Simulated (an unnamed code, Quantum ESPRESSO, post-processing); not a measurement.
# In chain with one P atom in line: ballistic transmission, part 4 of 4

Wanted: the transmission near the Fermi level and the conductance of this junction: In chain with one P atom in line.

Quantum ESPRESSO 7.5; plane-wave DFT, PBE, GBRV ultrasoft pseudopotentials; cross-check by the unnamed code with PAW datasets.

So far. Step 2 (SCF with pw.x): The run needed 30 iterations to bring the estimated error under 1e-07 Ry; the largest force on any atom, held or free, is 0.84 eV/Å. Step 3 (Transmission with pwcond.x): At no point does T exceed the number of channels.

### Step 5. The same in the unnamed code

A second code with its own PAW datasets, on the same atoms.

Level of this step: plane-wave DFT, PBE, unnamed-code PAW (unnamed code).

File input.yaml:

```yaml
crystal:
  lattice:
    - [7.5, 0.0, 0.0]
    - [0.0, 7.5, 0.0]
    - [0.0, 0.0, 31.4662]
  atoms:
    - { symbol: In, position: [0.5, 0.5, 0.0] }
    - { symbol: In, position: [0.5, 0.5, 0.0937513904] }
    - { symbol: In, position: [0.5, 0.5, 0.1875027808] }
    - { symbol: In, position: [0.5, 0.5, 0.2812541711] }
    - { symbol: In, position: [0.5, 0.5, 0.3750055615] }
    - { symbol: P, position: [0.5, 0.5, 0.4531243048] }
    - { symbol: In, position: [0.5, 0.5, 0.5312430481] }
    - { symbol: In, position: [0.5, 0.5, 0.6249944385] }
    - { symbol: In, position: [0.5, 0.5, 0.7187458289] }
    - { symbol: In, position: [0.5, 0.5, 0.8124972192] }
    - { symbol: In, position: [0.5, 0.5, 0.9062486096] }
kpoints:
  mp_grid: { grid: [1, 1, 4] }
hamiltonian:
  xc: pbe
scf:
  occupations: { method: fermi_dirac, width: 0.1 }
  convergence: { dr2_threshold: 1.0e-08 }
output:
  transmission:
    leads: [[0, 1]]
    e_range: [-2.0, 2.0]
    de: 0.05
    kmesh: [1, 1]
    reduced_basis: true
  write_potential: true
  write_density: true
  volumetric_format: npy
```

Launch:

```bash
> dft run input.yaml --threads 2 --pin off --max-ram 4096MiB --backend cpu --events-out ev --progress --plain --runs-dir out
```

Numbers of over 12 decimals in the logs are rounded to 6 here.

What it wrote:

```text
Engine: dft, aarch64-unknown-linux-gnu
Pseudopotentials: kind: paw
Pseudopotential: In, paw, valence charge 13, recommended cutoff 420 eV (normal), In.paw
Pseudopotential: P, paw, valence charge 5, recommended cutoff 420 eV (normal), P.paw
Functional definition: PBE
  parameter kappa = 0.804
  parameter beta = 0.066725
  exchange = pbe_x(kappa = kappa, mu = beta*pi^2/3)
  correlation = pbe_c(beta = beta)
Crystal: 11 atoms, lattice volume = 1769.974 Å³
Basis set: ecut = 420 eV, 34601 PW (Γ)
Bands: 81, of which v1, the nominal top of the filled ones, is band 68 counted from 1 (67 counted from 0)
Symmetry: 16 space group operations
Space group: P4/mmm (ITA 123), of the structure as read, at distance tolerance 1.2e-4 Å
k-points: 3 of 4
Non-local potential: In, projectors of the file, l = 0: 2, l = 1: 2, l = 2: 2, l = 3: 2
Non-local potential: P, projectors of the file, l = 0: 2, l = 1: 2, l = 2: 2
PAW form: soft (Blöchl's): semilocal exchange-correlation on the pseudo side does not see the compensation charge
PAW one-centre angular grid: In, 590 points (default); XC on 64 Gauss nodes
PAW one-centre angular grid: P, 110 points (default); XC on 64 Gauss nodes
Initial density: superposition of atomic densities (neutral atoms: chi_scale 0, normalization atom), corrected by the library's trained network
Initial wavefunctions: pseudopotential atomic-orbital guess
Functional: x = pbe(κ = 0.804, μ = 0.219515), c = pbe(β = 0.066725)
SCF iter   1: F=—  HF=-56721.497065 eV  |F-HF|=—  |Δ(HF+E_count)|=         —  Δρ=1.94e-3  dr2=1.55e0  ethr=1.77e-3  ⟨swp⟩=6.7  Hψ=896  notcnv=0
preconditioner: auto → LDOS  [metal: Δε(μ)=0.019 eV  Ē_g=13.051 eV  σ=0.100 eV  W_gap=0.05  n_scr=148 (ndim 8)  ℏωp=10.3 eV  f_vac=0.631  D(μ)=19.87/eV (n_scr^D=86)  β→1.0]
SCF iter   2: F=—  HF=-56721.444218 eV  |F-HF|=—  |Δ(HF+E_count)|=   5.28e-2  Δρ=1.23e-3  dr2=8.58e-2  ethr=1.15e-3  ⟨swp⟩=2.7  Hψ=300  notcnv=0
SCF iter   3: F=—  HF=-56721.438948 eV  |F-HF|=—  |Δ(HF+E_count)|=   5.27e-3  Δρ=6.95e-4  dr2=3.89e-2  ethr=6.35e-5  ⟨swp⟩=3.0  Hψ=543  notcnv=0
SCF iter   4: F=—  HF=-56721.434976 eV  |F-HF|=—  |Δ(HF+E_count)|=   3.97e-3  Δρ=2.29e-4  dr2=1.13e-2  ethr=2.88e-5  ⟨swp⟩=2.0  Hψ=285  notcnv=0
SCF iter   5: F=—  HF=-56721.434453 eV  |F-HF|=—  |Δ(HF+E_count)|=   5.23e-4  Δρ=1.45e-4  dr2=1.33e-3  ethr=8.35e-6  ⟨swp⟩=2.0  Hψ=253  notcnv=0
SCF iter   6: F=—  HF=-56721.434276 eV  |F-HF|=—  |Δ(HF+E_count)|=   1.77e-4  Δρ=5.01e-5  dr2=2.04e-4  ethr=9.86e-7  ⟨swp⟩=2.0  Hψ=365  notcnv=0
SCF iter   7: F=—  HF=-56721.434284 eV  |F-HF|=—  |Δ(HF+E_count)|=   7.89e-6  Δρ=2.56e-5  dr2=6.22e-5  ethr=1.51e-7  ⟨swp⟩=2.0  Hψ=299  notcnv=0
SCF iter   8: F=—  HF=-56721.434281 eV  |F-HF|=—  |Δ(HF+E_count)|=   3.19e-6  Δρ=1.23e-5  dr2=7.70e-6  ethr=4.61e-8  ⟨swp⟩=3.0  Hψ=509  notcnv=0
SCF iter   9: F=—  HF=-56721.434017 eV  |F-HF|=—  |Δ(HF+E_count)|=   2.64e-4  Δρ=3.74e-6  dr2=8.94e-7  ethr=5.70e-9  ⟨swp⟩=2.7  Hψ=459  notcnv=0
SCF iter  10: F=—  HF=-56721.434017 eV  |F-HF|=—  |Δ(HF+E_count)|=   9.15e-8  Δρ=1.13e-6  dr2=7.40e-8  ethr=6.62e-10  ⟨swp⟩=2.0  Hψ=313  notcnv=0
SCF iter  11: F=—  HF=-56721.434017 eV  |F-HF|=—  |Δ(HF+E_count)|=   1.85e-8  Δρ=8.11e-7  dr2=1.62e-8  ethr=5.48e-11  ⟨swp⟩=2.0  Hψ=480  notcnv=0
SCF iter  12: F=-56721.434017 eV  HF=-56721.434017 eV  |F-HF|=2.02e-9  |Δ(HF+E_count)|=   2.97e-9  Δρ=1.96e-7  dr2=3.12e-9  ethr=7.41e-12  ⟨swp⟩=8.0  Hψ=591  notcnv=0
SCF 1 converged in 12 iterations: F = -56721.434017 eV  dr2 = 3.12e-9
  greatest PAW one-centre occupation: 0.983 electrons in one spin orbital (limit 2), on the In atom at site 6 (counted from 0), in its partial waves of l = 2
transmission: 40 of 240 steps passed
transmission: 80 of 240 steps passed
[...]
transmission: 240 of 240 steps passed
WARN: The output density's exchange-correlation potential varies sharply where the density is thin. Do not read a vacuum level from v_tot or v_xc, or from such a field of the output density. On a cell that repeats whose density bears no net charge and no dipole along the vacuum's axis use v_es (v_loc + v_h of the components); under efield.dipole_correction with no amplitude use v_es + v_field, which holds any externa [...]
SCF converged after 12 iterations
Free energy (F): -56721.434017 eV
Harris-Foulkes:  -56721.434017 eV  (|F-HF|=2.02e-9)
Internal energy: -56720.763197 eV  (E = F + TS)
E sigma→0 (E₀):  -56721.098607 eV
Entropy (-TS):   -0.670820 eV (-60.984 meV/atom)
Fermi energy:    -1.281439 eV
--- Per-component energies (eV) ---
  E_band       = -1784.571196
  E_kinetic    = 2464.820157
  E_local      = -25182.015795  (includes V_loc(G=0)·N_el)
  E_nonlocal   = 3689.606369
  E_hartree    = 10628.887991
  E_xc         = -2207.816890
  E_vxc        = -1039.383432  (∫ρ·V_xc dr)
  E_paw        = -42076.750894  (= ΣΔE_a)
  E_vpaw       = -2975.373285  (= ΣTr[D̂ρ^β])
  E_aug_tail   = 0.000260  (compensation charges beyond the density's cutoff)
  E_ewald      = -4037.494394
  E_smearing   = -0.670820  (= −TS)
  E_closure    = -0.000000  (closes the sum)
  Σ components = -56721.434017   (vs F -56721.434017, Δ=0.00e0)
--- Band table (eV) ---
  k-point 0: bands = [... 64 lower, -1.8833, -1.3976, -1.3976, -1.3042, -1.3042, -0.9926, -0.9926, -0.7631, ... 9 higher]
  k-point 1: bands = [... 64 lower, -1.5547, -1.4094, -1.4094, -1.2746, -1.2746, -1.0440, -1.0440, -0.6970, ... 9 higher]
  k-point 2: bands = [... 64 lower, -1.4182, -1.4182, -1.2401, -1.2401, -1.1923, -1.0938, -1.0938, -0.8458, ... 9 higher]
--- Transmission ---
  basis      : 497 plane waves across, 40 finite elements along
  points     : 1, standing for a mesh of 1 x 1
  energies   : 81 from -2.000000 to 2.000000 eV about the Fermi level, 0.050000 eV apart; the leads are filled to 0.000000 eV, and channels, transmission and decay are at 0.000000 eV
  crystal 0  : In1, at the sites [0, 1], period 2.9500 Å, over 29.50 Å; its Hamiltonian steps by up to 20.1 meV
    offset         : up to 0.0000 Å between an atom of the period and one for which it stands
    channels       : 3.000000e0 a spin
    conductance    : none, the energies end too early or step too widely for 300 K: set another output.transmission.e_range or a lower de, or, where they end at an eighth of basis.ecutwfc, a higher one
  junction   : crystal 0 to crystal 0, -1.47 to 27.04 Å
    transmission   : 1.345739e0 a spin
    error estimate : 6.645212e-5 a spin from the reduction of the transverse basis, at the most 1.106107e-4 at -0.100000 eV
    conductance    : none, the energies end too early or step too widely for 300 K: set another output.transmission.e_range or a lower de, or, where they end at an eighth of basis.ecutwfc, a higher one
```

Elapsed: 2.3 min, on 2 threads of Arm Neoverse N1, shared host; peak memory 2.2 GiB; 4.4 min of CPU time.

Numbers from this step:

* free energy: -56721.4340 eV
* energy at zero smearing: -56721.0986 eV
* smearing term TS: 0.6708 eV
* Fermi energy: -1.281 eV
* symmetry operations: 16
* transmission at the Fermi level, one spin: 1.346
* step of the lead's Hamiltonian over a period: 20.1 meV

Per spin. Transmission against energy, zero at the Fermi level:

| energy (eV) | transmission |
| --- | --- |
| -2.000 | 0 |
| -1.800 | 0 |
| -1.600 | 0 |
| -1.400 | 0 |
| -1.200 | 0.363 |
| -1.000 | 0.583 |
| -0.800 | 0.662 |
| -0.600 | 0.704 |
| -0.400 | 0.730 |
| -0.200 | 0.748 |
| 0.000 | 1.35 |
| 0.200 | 1.33 |
| 0.400 | 1.29 |
| 0.600 | 1.33 |
| 0.800 | 1.43 |
| 1.000 | 1.56 |
| 1.200 | 1.70 |
| 1.400 | 1.87 |
| 1.600 | 2.06 |
| 1.800 | 2.27 |
| 2.000 | 2.47 |

Per spin. The open channels by energy, zero at the Fermi level:

| energy (eV) | open channels |
| --- | --- |
| -2.00 | 0 |
| -1.85 | 0 |
| -1.70 | 0 |
| -1.60 | 0 |
| -1.45 | 0 |
| -1.30 | 0 |
| -1.15 | 1 |
| -1.05 | 1 |
| -0.90 | 1 |
| -0.75 | 1 |
| -0.60 | 1 |
| -0.50 | 1 |
| -0.35 | 1 |
| -0.20 | 1 |
| -0.05 | 3 |
| 0.00 | 3 |
| 0.05 | 3 |
| 0.20 | 3 |
| 0.35 | 3 |
| 0.50 | 3 |
| 0.60 | 3 |
| 0.75 | 3 |
| 0.90 | 3 |
| 1.05 | 3 |
| 1.15 | 3 |
| 1.30 | 3 |
| 1.45 | 3 |
| 1.60 | 3 |
| 1.70 | 3 |
| 1.85 | 3 |
| 2.00 | 3 |

The unnamed code finds T = 1.35 against pwcond's 1.45.

### Step 6. All levels side by side

All levels:

| step | T at the Fermi level (per spin) | conductance (G0) | r.m.s. T(E) from the first | CPU time of the step (s) | peak memory (GiB) |
| --- | --- | --- | --- | --- | --- |
| unnamed code | 1.346 | - | 0 | 264.3 | 2.243 |
| pwcond | 1.452 | 1.452 | 0.1727 | - | - |
| pwcond, changed setting | 1.452 | 1.452 | 0.1779 | - | - |

Per spin. The transmission by energy, zero at the Fermi level:

| energy (eV) | unnamed code | pwcond | pwcond, changed setting |
| --- | --- | --- | --- |
| -2.00 | 0 | 0.972 | 1.000 |
| -1.90 | 0 | 0 | 0 |
| -1.70 | 0 | 0 | 0 |
| -1.60 | 0 | 0 | 0 |
| -1.40 | 0 | 0 | 0 |
| -1.30 | 0 | 0 | 0 |
| -1.20 | 0.363 | 0.156 | 0.111 |
| -1.00 | 0.583 | 0.526 | 0.519 |
| -0.90 | 0.630 | 0.595 | 0.592 |
| -0.80 | 0.662 | 0.641 | 0.640 |
| -0.60 | 0.704 | 0.698 | 0.698 |
| -0.50 | 0.718 | 0.716 | 0.718 |
| -0.30 | 0.740 | 0.743 | 0.745 |
| -0.20 | 0.748 | 0.753 | 0.755 |
| -0.10 | 1.08 | 1.50 | 1.50 |
| 0.00 | 1.35 | 1.45 | 1.45 |
| 0.10 | 1.37 | 1.39 | 1.39 |
| 0.20 | 1.33 | 1.31 | 1.31 |
| 0.30 | 1.30 | 1.25 | 1.26 |
| 0.50 | 1.30 | 1.25 | 1.25 |
| 0.60 | 1.33 | 1.29 | 1.29 |
| 0.80 | 1.43 | 1.41 | 1.41 |
| 0.90 | 1.49 | 1.47 | 1.47 |
| 1.00 | 1.56 | 1.49 | 1.50 |
| 1.20 | 1.70 | 1.69 | 1.69 |
| 1.30 | 1.78 | 1.75 | 1.75 |
| 1.40 | 1.87 | 1.82 | 1.82 |
| 1.60 | 2.06 | 2.01 | 2.01 |
| 1.70 | 2.16 | 2.11 | 2.11 |
| 1.90 | 2.37 | 2.34 | 2.34 |
| 2.00 | 2.47 | 2.45 | 2.45 |

### Step 7. Worked from the printed numbers

G = 1.45 × 77.48 µS = 113 µS a cell, a resistance of 8.89 kΩ.

### Step 8. Outcome

| Item | Value |
| --- | --- |
| conductance from T at the Fermi level, a cell (G₀ = 2e²/h) | 1.45 G₀ |
| lead channels per spin | 3.00 |
| the same conductance by the unnamed code | 1.35 G₀ |

In words: The junction conducts 1.45 G₀ a cell at the Fermi level (PBE, GBRV ultrasoft). At the Fermi level the junction passes 48 % of what the leads offer. At the Fermi level pwcond and the unnamed code differ by 7.9 %. Over -2 to 2 eV, T lies between 0 and 2.5 per spin. The geometry is as built, not relaxed, and the leads are short.

[Logs are printed without paths, hosts, clocks, repeated set-up lines and the standing remarks that a program may print on its own settings, such as how far it seeks lower states.]

[Hosts, paths, dates, database ids (printed as entryN), source tags and the programs' standing remarks are cut or masked in the printed files.]

[Maps of the electrostatic potential energy from the unnamed code leave out the sawtooth potential of an applied field or a dipole correction, so their vacuum need not be flat; planar profiles and work functions include it.]
